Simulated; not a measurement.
## Which settings matter for the resistivity of YSn3 (Pm-3m)

Aim: find which meshes, smearing and cutoff the coupling and resistivity of YSn3 (Pm-3m) need.

Main program and level: unnamed code; DFT PBEsol, scalar-relativistic, plane waves, PAW.

## 1. The structure

The structure is cubic, space group Pm-3m (No. 221). The conventional cell has a = 4.666 Å, b = 4.666 Å, c = 4.666 Å, α = 90.00°, β = 90.00°, γ = 90.00°. Nearest to Y lie 12 Sn at 3.30 Å. Nearest to Sn lie 4 Y at 3.30 Å and 8 Sn at 3.30 Å. Farther neighbours are not listed.

## 2. Relaxing cell and atoms

The structure is brought to rest under this functional.

Contents of input.yaml:

```yaml
crystal:
  lattice:
    - [4.666, 0.0, 0.0]
    - [0.0, 4.666, 0.0]
    - [0.0, 0.0, 4.666]
  atoms:
    - { symbol: "Y", position: [0.0, 0.0, 0.0] }
    - { symbol: Sn, position: [0.0, 0.5, 0.5] }
    - { symbol: Sn, position: [0.5, 0.0, 0.5] }
    - { symbol: Sn, position: [0.5, 0.5, 0.0] }
kpoints:
  mp_grid: { grid: [6, 6, 6] }
hamiltonian:
  xc: pbesol
scf:
  occupations: { method: gaussian, width: 0.1 }
output:
  forces: true
  stress: true
  eigenvalues: true
relax:
  adjacent_minimum: "off"
  f_tol: 0.005
  max_steps: 80
  cell: { stress_tol: 0.05 }
```

Command:

```sh
$ dft run input.yaml --threads 8 --pin off --max-ram 16384MiB --backend cpu --events-out ev --progress --plain --runs-dir out
```

Numbers of over 12 decimals in the logs are rounded to 6 here.

What it wrote:

```text
[the first part of the log is left out]
  E_aug_tail   = 0.000002  (compensation charges beyond the density's cutoff)
  E_ewald      = -5009.403915
  E_core_change = 1.003292  (= ΣΔE_core)
  E_smearing   = -0.011346  (= −TS)
  E_closure    = 0.000000  (closes the sum)
  Σ components = -21646.417602   (vs F -21646.417602, Δ=0.00e0)
--- Forces (eV/Å), atoms counted from 1 ---
  atom   1  Y      0.00000000     0.00000000     0.00000000
  atom   2  Sn    -0.00000000    -0.00000000    -0.00000000
  atom   3  Sn    -0.00000000     0.00000000     0.00000000
  atom   4  Sn    -0.00000000     0.00000000    -0.00000000
  max |Σ_I F_I| component: 3.00e-29 eV/Å
--- Stress (GPa, compression-positive) ---
       -0.009010      -0.000000      -0.000000
       -0.000000      -0.009010       0.000000
       -0.000000       0.000000      -0.009010
  P = ⅓ Tr σ = -0.0090 GPa (-0.090 kbar)
--- Band table (eV; the first three rows and the last of 20) ---
  k-point 0: bands = ["-30.7550", "-10.8011", "-10.8011", "-10.8011", "-9.2153", "-9.2153", "-9.2153", "-9.2149", "-9.0757", "-9.0757", "-9.0265", "-9.0265", "-9.0254", "-9.0254", "-9.0254", "-8.9188", "-8.9188", "-8.9188", "-8.9003", "1.2959", "7.0706", "7.0706", "9.1870", "9.1870", "9.1870", "13.6188", "13.6188", "13.6188", "13.6475", "14.2462", "14.2462", "14.2462"]
  k-point 1: bands = ["-30.7548", "-10.8139", "-10.8059", "-10.8059", "-9.2127", "-9.2003", "-9.1957", "-9.1957", "-9.0728", "-9.0651", "-9.0351", "-9.0279", "-9.0261", "-9.0195", "-9.0195", "-8.9389", "-8.9389", "-8.9188", "-8.9096", "1.5033", "6.0960", "7.2139", "9.2657", "9.2657", "9.9827", "12.3861", "12.7893", "12.7893", "13.6518", "14.1951", "14.6502", "15.3833"]
  k-point 2: bands = ["-30.7544", "-10.8390", "-10.8155", "-10.8155", "-9.2074", "-9.1642", "-9.1424", "-9.1424", "-9.0689", "-9.0575", "-9.0393", "-9.0331", "-9.0243", "-9.0108", "-9.0108", "-8.9901", "-8.9901", "-8.9337", "-8.9188", "2.0984", "4.6219", "7.5877", "9.4264", "9.4264", "10.9035", "11.2100", "12.1766", "12.1766", "13.7215", "14.2506", "14.6732", "15.3074"]
  k-point 19: bands = ["-30.7530", "-10.8232", "-10.8232", "-10.8232", "-9.1526", "-9.1526", "-9.1526", "-9.1117", "-9.1117", "-9.1117", "-9.1110", "-9.0412", "-9.0412", "-9.0412", "-8.9988", "-8.9988", "-8.9181", "-8.9181", "-8.9181", "5.0298", "5.0298", "5.0298", "7.1564", "8.5898", "8.5898", "8.5898", "13.0664", "14.7511", "14.7511", "15.6092", "15.6092", "15.6092"]
--- Relaxed structure (3 steps of the walk, 3 accepted, 1 SCFs on fresh bases) ---
  F+E_penalty+E_count = -21646.41760169 eV   max|allowed force component| = 2.616e-29 eV/Å   (the final SCF, on the basis selected at the relaxed cell)
  cell:  # Å, volume = 100.5091 Å³
    - [4.649453, 0, 0]
    - [0.0, 4.649453, 0]
    - [0, 0, 4.649453]
  atoms:
    - { symbol: Y, position: [0, 0, 0] }
    - { symbol: Sn, position: [0, 0.5, 0.5] }
    - { symbol: Sn, position: [0.5, 0, 0.5] }
    - { symbol: Sn, position: [0.5, 0.5, 0] }
```

Wall time 2.5 s (8 threads of Arm Neoverse V1, shared host); peak memory 0.53 GiB; 16 s of CPU time.

Relaxation path:

| step | energy less that of the first step (eV) | largest force component (eV/Å) | pressure (GPa) | volume (Å³) |
| --- | --- | --- | --- | --- |
| 1 | 0.0000 | 0.0000 | -0.67 | 101.59 |
| 2 | -0.0019 | 0.0000 | 0.40 | 99.88 |
| 3 | -0.0025 | 0.0000 | -0.01 | 100.51 |
| 4 | -0.0023 | 0.0000 | -0.01 | 100.51 |

The log counts 1 steps on a newly chosen plane-wave basis, not all of them marked here; energy and pressure can jump at such steps.

| conventional cell, symmetrised | before | after | change |
| --- | --- | --- | --- |
| a (Å) | 4.666 | 4.649 | -0.4 % |
| b (Å) | 4.666 | 4.649 | -0.4 % |
| c (Å) | 4.666 | 4.649 | -0.4 % |
| volume (Å³/atom) | 25.40 | 25.13 | -1.1 % |

The relaxed structure:

```xyz
4
Lattice="4.6495 0.0000 0.0000 0.0000 4.6495 0.0000 0.0000 0.0000 4.6495" Properties=species:S:1:pos:R:3 pbc="T T T"
Y     0.0000    0.0000    0.0000
Sn    0.0000    2.3247    2.3247
Sn    2.3247    0.0000    2.3247
Sn    2.3247    2.3247    0.0000
```

Numbers from this step:

```
pressure          : -0.009010 GPa
volume per atom   : 25.13 Å³
metallic on mesh  : yes
gap on the k-mesh : 0 eV
```

The largest force is now zero by symmetry and the largest stress component 0.0090 GPa, small enough for phonons.

## 3. Electron–phonon run: k mesh 6×6×6

The k mesh carries the ground state and the response; it alone departs from the middle rung (q 2×2×2, k 4×4×4, scattering 8×8×8, Methfessel–Paxton 0.2 eV or Gaussian 0.15 eV for a magnet, default cutoff).

Contents of input.yaml:

```yaml
crystal:
  lattice:
    - [4.6494530484, 0.0, 0.0]
    - [0.0, 4.6494530484, 0.0]
    - [0.0, 0.0, 4.6494530484]
  atoms:
    - { symbol: "Y", position: [0.0, 0.0, 0.0] }
    - { symbol: Sn, position: [0.0, 0.5, 0.5] }
    - { symbol: Sn, position: [0.5, 0.0, 0.5] }
    - { symbol: Sn, position: [0.5, 0.5, 0.0] }
kpoints:
  mp_grid: { grid: [6, 6, 6] }
hamiltonian:
  xc: pbesol
scf:
  occupations: { method: methfessel_paxton, width: 0.2 }
output:
  eigenvalues: true
phonons:
  method: dfpt
  qmesh: [2, 2, 2]
  temperatures: { t_max: 1000, t_step: 50 }
  qpath:
    path:
      - [[0.0, 0.0, 0.0], [0.0, 0.5, 0.0], [0.5, 0.5, 0.0], [0.0, 0.0, 0.0], [0.5, 0.5, 0.5], [0.0, 0.5, 0.0]]
      - [[0.5, 0.5, 0.5], [0.5, 0.5, 0.0]]
    npoints: 10
  electrical_resistivity:
    mesh: [8, 8, 8]
    temperatures: [20.0, 50.0, 80.0, 100.0, 150.0, 200.0, 273.0, 300.0, 400.0, 500.0, 600.0, 800.0]
  superconductivity: { mesh: [8, 8, 8], eliashberg_equations: false }
  electron_occupations: "off"
```

What it wrote:

```text
[...]
Crystal: 4 atoms, lattice volume = 100.509 Å³
Basis set: ecut = 420 eV, 1935 PW (Γ), exchange–correlation on 64×64×64 points (8 copies of the dense FFT grid, shifted against one another)
Bands: 32, of which v1, the nominal top of the filled ones, is band 27 counted from 1 (26 counted from 0)
Symmetry: 48 space group operations
k-points: 20 of 216
[...]
SCF iter   1: F=—  HF=-21646.415048 eV  |F-HF|=—  |Δ(HF+E_count)|=         —  Δρ=3.50e-3  dr2=1.07e-2  ethr=1.77e-3  ⟨swp⟩=5.6  Hψ=2488  notcnv=0
[...]
SCF iter   9: F=-21646.411641 eV  HF=-21646.411641 eV  |F-HF|=3.64e-12  |Δ(HF+E_count)|=  1.09e-11  S|Δr|=    0.00e0  Δρ=6.52e-8  dr2=4.25e-12  ethr=1.00e-12  ⟨swp⟩=7.8  Hψ=2910  notcnv=0
SCF 1 converged in 9 iterations: F = -21646.411641 eV  dr2 = 4.25e-12
[...]
phonons: the bands overlap, so this run is a metal and interpolates without the dipole-dipole term. If the crystal is really an insulator or semiconductor, its LO-TO splitting is missing
NSCF: frozen V_eff on 20 k-points
[...]
DFPT response loops at q = (0, 0, 0) (fractional): preconditioner auto → Kerker (q_TF=auto, 2.452 Å⁻¹) (partly filled bands, converged f_vac=0.000); β = 1.00, the filter's whole step (`scf.mixing.beta` (0.50) is not read by the response loops under this deck's `scf.mixing.preconditioner`; to damp them name `kerker` or `kerker_dos`, under which they read `scf.mixing.beta`, and type it under 1.00, their step now; both keys bind the ground state too); Broyden in place of MSR1
[...]
SCF iter   1: F=—  HF=-21646.415048 eV  |F-HF|=—  |Δ(HF+E_count)|=         —  Δρ=3.50e-3  dr2=1.07e-2  ethr=1.77e-3  ⟨swp⟩=5.6  Hψ=2488  notcnv=0
[...]
SCF iter   9: F=-21646.411641 eV  HF=-21646.411641 eV  |F-HF|=0.00e0  |Δ(HF+E_count)|=  1.09e-11  S|Δr|=    0.00e0  Δρ=6.52e-8  dr2=4.22e-12  ethr=1.00e-12  ⟨swp⟩=3.0  Hψ=1440  notcnv=0
SCF 2 converged in 9 iterations: F = -21646.411641 eV  dr2 = 4.22e-12
[...]
SCF converged after 9 iterations
Stability not checked: this state was not tested for a lower state beside it, because cold or Methfessel-Paxton smearing, or corrected tetrahedra, fill the levels in a way that the test cannot read (fill_not_monotonic; see scf.lower_state_search)
Free energy (F): -21646.411641 eV
[...]
Internal energy: -21646.409524 eV  (E = F + TS)
E sigma→0 (E₀):  -21646.411112 eV
Entropy (-TS):   -0.002117 eV (-0.529 meV/atom)
Fermi energy:    12.333567 eV
[...]
--- Band table (eV; the first three rows and the last of 20) ---
  k-point 0: bands = [... 23 lower, 9.1869, 9.1869, 13.6186, 13.6186, 13.6186, 13.6467, 14.2469, 14.2469, ... 1 higher]
  k-point 1: bands = [... 23 lower, 9.2656, 9.9827, 12.3866, 12.7895, 12.7895, 13.6516, 14.1947, 14.6500, ... 1 higher]
  k-point 2: bands = [... 23 lower, 9.4263, 10.9040, 11.2100, 12.1770, 12.1770, 13.7213, 14.2505, 14.6726, ... 1 higher]
  k-point 19: bands = [... 23 lower, 8.5903, 8.5903, 8.5903, 13.0666, 14.7507, 14.7507, 15.6088, 15.6088, ... 1 higher]
--- Phonons (Γ-DFPT): 3 representative perturbations + reference (Σ response iterations 12) ---
  ASR residual: 8.801e-5 → 0.000e0 eV/Å²; symmetrization residual: 3.351e-7 eV/Å²
  ASR residual per site (eV/Å²): 1.15e-5 8.80e-5 8.80e-5 8.80e-5
  Γ frequencies (cm⁻¹): 0.00 0.00 0.00 79.56 79.56 79.56 97.80 97.80 97.80 150.66 150.66 150.66
--- Phonons (arbitrary-q DFPT): 4 irreducible q on the 2×2×2 mesh ---
  q = [0.0000, 0.0000, 0.0000] (star 1, of the zone-centre solve; hermiticity 1.53e-7, symmetrization 6.44e-12): -0.00 0.00 0.00 79.56 79.56 79.56 97.80 97.80 97.80 150.66 150.66 150.66
  q = [0.0000, 0.0000, -0.5000] (star 3, 7 solved perturbations in 400 linear systems a pass and spin channel, the states on 64 of 216 k-point pairs; hermiticity 8.64e-8, symmetrization 1.40e-10): 57.81 57.81 61.17 61.17 78.46 97.02 101.94 105.81 105.81 107.56 124.02 124.02
[...]
sum rule: each row above includes the acoustic sum rule's correction from the zone centre's row sums; it moved no ω² by more than (0.45 cm⁻¹)²
  mesh force constants: q→R imaginary residual 2.31e-17; ASR residual 8.801e-5 → 0.000e0 eV/Å²; symmetrization residual 4.441e-15 eV/Å²
  interpolated dispersion: 62 rows × 12 modes
  density of states and harmonic sums: on the 14×14×14 q-mesh, interpolated from the force constants of a 2×2×2 supercell (no non-analytic term)
  largest difference from the sums on the solved wave vectors: F 8.64e-2 eV, S 1.19e-4 and C_V 3.22e-5 eV/K
  zero-point energy: 0.065606 eV/cell   skipped modes (ω ≤ 0): 3   left out of the sums: 9.11e-5 of the cell's modes: C_V's classical limit lies that fraction below 3 k_B per atom; for a crystal, a wire or a layer, F and S can be off by more, and a phonons.interpolated_qmesh denser along its periods is the remedy for the sampling
--- Electrical resistivity: potentials and phonons of a 2×2×2 supercell ---
  scattering by harmonic phonons alone, with no dipole-dipole term; scattering by other electrons, impurities, surfaces and spin disorder is left out, and so is spin–orbit coupling
  the resistivity is that of a variational response, whose dependence on the energy is improved iteratively
  at the Fermi level of each mesh (of a tensor a third of its trace):
           mesh   spin    states/(eV spin)  plasma energy (eV)         λ      λ_tr    ħω_log (meV)
          8×8×8                     1.0252              7.0283    1.3983    1.7474           4.953
          4×4×4                    27.6204              7.3048    2.0764   39.3556           3.758
  resistivity on the deck's mesh, µΩ·cm:
     T (K)       trace/3  mesh converged            xx            yy            zz    lowest order   relaxation time
     20.00      1.1494e0              no      1.1494e0      1.1494e0      1.1494e0        1.6648e0          1.0001e0
     50.00      5.3985e0              no      5.3985e0      5.3985e0      5.3985e0        6.3674e0          4.7037e0
     80.00      9.8352e0              no      9.8352e0      9.8352e0      9.8352e0        1.1111e1          8.6387e0
    100.00      1.2667e1              no      1.2667e1      1.2667e1      1.2667e1        1.4155e1          1.1149e1
    150.00      1.9521e1              no      1.9521e1      1.9521e1      1.9521e1        2.1503e1          1.7221e1
    200.00      2.6161e1              no      2.6161e1      2.6161e1      2.6161e1        2.8649e1          2.3093e1
    273.00      3.5657e1              no      3.5657e1      3.5657e1      3.5657e1        3.8925e1          3.1490e1
    300.00      3.9136e1              no      3.9136e1      3.9136e1      3.9136e1        4.2705e1          3.4566e1
    400.00      5.1980e1              no      5.1980e1      5.1980e1      5.1980e1        5.6684e1          4.5944e1
    500.00      6.4792e1              no      6.4792e1      6.4792e1      6.4792e1        7.0701e1          5.7324e1
    600.00      7.7628e1              no      7.7628e1      7.7628e1      7.7628e1        8.4787e1          6.8769e1
    800.00      1.0326e2              no      1.0326e2      1.0326e2      1.0326e2        1.1316e2          9.1741e1
  mean free path at 20 K (of a tensor a third of its trace): 143 nm by what each carries, 89.2 by the Fermi surface alone
  Hall coefficient in a weak field at 20 K (a third of the trace): 2.652e-10 m³/C (how far it moves between the two finest meshes is not known); by each state's relaxation time: 1.914e-10 m³/C; by a constant relaxation time: 3.310e-11 m³/C
[...]
the resistivity times a path that all electrons share, by the Fermi surface of the deck's mesh alone (a third of the trace): 1.025e-15 Ω·m²
  not converged in the mesh (λ; λ_tr; the resistivity at 20 K by 43.67 %; the resistivity at 50 K by 42.25 %; the resistivity at 80 K by 34.90 %; the resistivity at 100 K by 32.11 %; the resistivity at 150 K by 31.40 %; the resistivity at 200 K by 31.16 %; the resistivity at 273 K by 29.81 %; the resistivity at 300 K by 31.20 %; the resistivity at 400 K by 32.15 %; the resistivity at 500 K by 32.86 %; the resistivity [...]
  vibrations of 8 cells: unjudged by the run; compare a larger repeat
  the changes of the potential over all sites missed a rigid shift's by 0.00 % (the site terms' by 0.04 %)
  between the force constants' wavevectors the phonons are obtained by Fourier interpolation alone: phonons.electron_occupations is off
--- Superconductivity: potentials and phonons of a 2×2×2 supercell ---
  pairing by harmonic phonons, in the closed forms alone; spin fluctuations are left out, and so is spin–orbit coupling
           mesh         λ    ħω_log (meV)  μ* declared at (meV)
          8×8×8    1.3983           4.953                8.023
          4×4×4    2.0764           3.758                5.743
  λ by the species' shares of the modes' patterns: Y 0.5614, Sn 0.8368
  transition temperature on the deck's mesh (K), isotropic and anisotropic, restricted to the Fermi surface (FSR) and over the full bandwidth (FBW), and the last with the density of states resolved in a narrower window:
        μ*   McMillan   Allen–Dynes      iso. FSR      iso. FBW    aniso. FSR    aniso. FBW  narrow window
      0.08      6.502         7.470             -             -             -             -              -
      0.10      6.114         6.931             -             -             -             -              -
      0.12      5.726         6.418             -             -             -             -              -
      0.13      5.533         6.170             -             -             -             -              -
      0.14      5.340         5.927             -             -             -             -              -
      0.16      4.957         5.456             -             -             -             -              -
      0.20      4.202         4.561             -             -             -             -              -
  not judged without the Eliashberg equations: between neighbouring meshes, the two finest first, λ moves by 48.49 %
  vibrations of 8 cells: unjudged by the run; compare a larger repeat
[...]
```

Run time: 89 s. Hardware: 8 threads; peak memory 1.4 GiB; 11 min of CPU time.

Reading the cycles: dr2 is the Hartree energy of the density residual (eV), the measure of convergence; HF is the Harris–Foulkes estimate of the energy, which meets the free energy F at convergence.

This step gave:

* zero point energy: 0.06561 eV/cell
* share of imaginary modes in the plain interpolation between solved wavevectors: 0
* highest frequency, solved or plainly interpolated: 151 cm⁻¹
* Debye temperature (second moment): 176 K
* resistivity at 300 K: 39.14 μΩ cm
* coupling constant λ: 1.398
* density of states at the Fermi level: 1.025 states/eV a spin and cell
* log mean phonon energy ħω_log: 4.953 meV
* transport coupling constant λ_tr: 1.747, 1.747, 1.747 (xx, yy, zz)
* Drude plasma energy: 7.028, 7.028, 7.028 eV (xx, yy, zz)
* resistivity times mean free path: 10.25, 10.25, 10.25 × 10⁻¹⁶ Ω m² (xx, yy, zz)
* second-moment phonon energy ħω₂: 8.023 meV

Solved on the 2×2×2 mesh alone; all other wavevectors are interpolated. The phonon branches at the labelled points (cm⁻¹):

| point | branch 1 | branch 2 | branch 3 | branch 4 | branch 9 | branch 10 | branch 11 | branch 12 |
| --- | --- | --- | --- | --- | --- | --- | --- | --- |
| Γ | 0 | 0 | 0 | 80 | 98 | 151 | 151 | 151 |
| halfway | 31 | 31 | 56 | 77 | 100 | 137 | 140 | 140 |
| X | 58 | 58 | 61 | 61 | 106 | 108 | 124 | 124 |
| halfway | 47 | 51 | 62 | 62 | 111 | 113 | 126 | 132 |
| M | 41 | 41 | 50 | 64 | 114 | 116 | 138 | 138 |
| halfway | 19 | 44 | 64 | 78 | 111 | 127 | 129 | 140 |
| Γ | 0 | 0 | 0 | 80 | 98 | 151 | 151 | 151 |
| halfway | 27 | 27 | 66 | 66 | 102 | 118 | 139 | 139 |
| R | 8 | 8 | 8 | 54 | 101 | 151 | 151 | 151 |
| halfway | 31 | 42 | 58 | 61 | 109 | 128 | 138 | 140 |
| X | 58 | 58 | 61 | 61 | 106 | 108 | 124 | 124 |
| jump to R | 8 | 8 | 8 | 54 | 101 | 151 | 151 | 151 |
| halfway | 31 | 31 | 38 | 52 | 109 | 136 | 146 | 146 |
| M | 41 | 41 | 50 | 64 | 114 | 116 | 138 | 138 |

The Eliashberg function α²F has structure finer than the step of the table below, so its rows give means over 0.5 meV, whole bins alone (the curve runs from 0.073 to 18.6 meV). Peaks (meV: height): α²F 3.58: 0.524, 7.68: 0.438, 9.43: 0.344, 12.36: 0.481, 13.53: 0.641, 14.70: 0.370, 17.04: 0.495; α²F tr 3.58: 0.700, 7.68: 0.426, 9.58: 0.342, 12.36: 0.392, 13.53: 0.604, 14.70: 0.343, 17.04: 0.444.

Table of Eliashberg function α²F by phonon energy; means over each step:

| phonon energy (meV) | α²F | α²F tr |
| --- | --- | --- |
| 0.5 | 8.1e-5 | 5.1e-5 |
| 1.0 | 0.00321 | 0.00649 |
| 1.5 | 0.0743 | 0.154 |
| 2.0 | 0.178 | 0.339 |
| 2.5 | 0.247 | 0.402 |
| 3.0 | 0.353 | 0.509 |
| 3.5 | 0.479 | 0.646 |
| 4.0 | 0.460 | 0.599 |
| 4.5 | 0.390 | 0.497 |
| 5.0 | 0.344 | 0.426 |
| 5.5 | 0.263 | 0.306 |
| 6.0 | 0.186 | 0.206 |
| 6.5 | 0.156 | 0.158 |
| 7.0 | 0.182 | 0.181 |
| 7.5 | 0.327 | 0.326 |
| 8.0 | 0.334 | 0.330 |
| 8.5 | 0.215 | 0.217 |
| 9.0 | 0.268 | 0.272 |
| 9.5 | 0.302 | 0.308 |
| 10.0 | 0.168 | 0.178 |
| 10.5 | 0.189 | 0.183 |
| 11.0 | 0.221 | 0.204 |
| 11.5 | 0.168 | 0.145 |
| 12.0 | 0.377 | 0.308 |
| 12.5 | 0.443 | 0.362 |
| 13.0 | 0.299 | 0.275 |
| 13.5 | 0.417 | 0.396 |
| 14.0 | 0.176 | 0.162 |
| 14.5 | 0.227 | 0.208 |
| 15.0 | 0.252 | 0.230 |
| 15.5 | 0.204 | 0.178 |
| 16.0 | 0.258 | 0.224 |
| 16.5 | 0.320 | 0.287 |
| 17.0 | 0.450 | 0.403 |
| 17.5 | 0.284 | 0.247 |
| 18.0 | 0.120 | 0.100 |

Resistivity, by row:

| T (K) | ρ_xx (μΩ cm) | ρ_yy | ρ_zz | ρ by Ziman's lowest order, mean | ρ by relaxation times, mean | within 2 % of the coarser mesh |
| --- | --- | --- | --- | --- | --- | --- |
| 20 | 1.149 | 1.149 | 1.149 | 1.665 | 1 | no |
| 50 | 5.399 | 5.399 | 5.399 | 6.367 | 4.704 | no |
| 80 | 9.835 | 9.835 | 9.835 | 11.11 | 8.639 | no |
| 100 | 12.67 | 12.67 | 12.67 | 14.16 | 11.15 | no |
| 150 | 19.52 | 19.52 | 19.52 | 21.5 | 17.22 | no |
| 200 | 26.16 | 26.16 | 26.16 | 28.65 | 23.09 | no |
| 273 | 35.66 | 35.66 | 35.66 | 38.93 | 31.49 | no |
| 300 | 39.14 | 39.14 | 39.14 | 42.7 | 34.57 | no |
| 400 | 51.98 | 51.98 | 51.98 | 56.68 | 45.94 | no |
| 500 | 64.79 | 64.79 | 64.79 | 70.7 | 57.32 | no |
| 600 | 77.63 | 77.63 | 77.63 | 84.79 | 68.77 | no |
| 800 | 103.3 | 103.3 | 103.3 | 113.2 | 91.74 | no |

Some points of the scattering mesh along the symmetry lines, up to three branches each (those of largest λ), at most 39 rows; the frequencies are those of the scattering step, which can differ from the solved and plainly interpolated ones; single rows converge slowly. Mode couplings:

| q1 | q2 | q3 | branch | ħω (meV) | λ_q | half width (meV) |
| --- | --- | --- | --- | --- | --- | --- |
| 0.125 | 0.5 | 0 | 3 | 7.6 | 0.0935 | 0.0174 |
| 0.125 | 0.5 | 0 | 5 | 8.95 | 0.125 | 0.0322 |
| 0.125 | 0.5 | 0 | 10 | 14.11 | 0.0901 | 0.0578 |
| 0.25 | 0.25 | 0 | 1 | 2.38 | 0.546 | 0.00996 |
| 0.25 | 0.25 | 0 | 2 | 5.49 | 0.0737 | 0.00717 |
| 0.25 | 0.25 | 0 | 4 | 9.66 | 0.116 | 0.0347 |
| 0.375 | 0.375 | 0.375 | 1 | 2.28 | 1.74 | 0.029 |
| 0.375 | 0.375 | 0.375 | 2 | 2.28 | 1.74 | 0.029 |
| 0.375 | 0.375 | 0.375 | 3 | 5.87 | 0.218 | 0.0242 |
| 0 | 0.5 | 0 | 5 | 9.73 | 0.154 | 0.0468 |
| 0 | 0.5 | 0 | 6 | 12.03 | 0.148 | 0.0689 |
| 0 | 0.5 | 0 | 7 | 12.64 | 0.0876 | 0.0451 |
| 0.5 | 0.5 | 0 | 1 | 5.13 | 0.419 | 0.0356 |
| 0.5 | 0.5 | 0 | 2 | 5.13 | 0.419 | 0.0356 |
| 0.5 | 0.5 | 0 | 4 | 7.92 | 0.176 | 0.0356 |

(Continued in part 2 of 6.)

[Logs are printed without paths, hosts, clocks, repeated set-up lines and the standing remarks that a program may print on its own settings, such as how far it seeks lower states.]

[Hosts, paths, dates, database ids (printed as entryN), source tags and the programs' standing remarks are cut or masked in the printed files.]
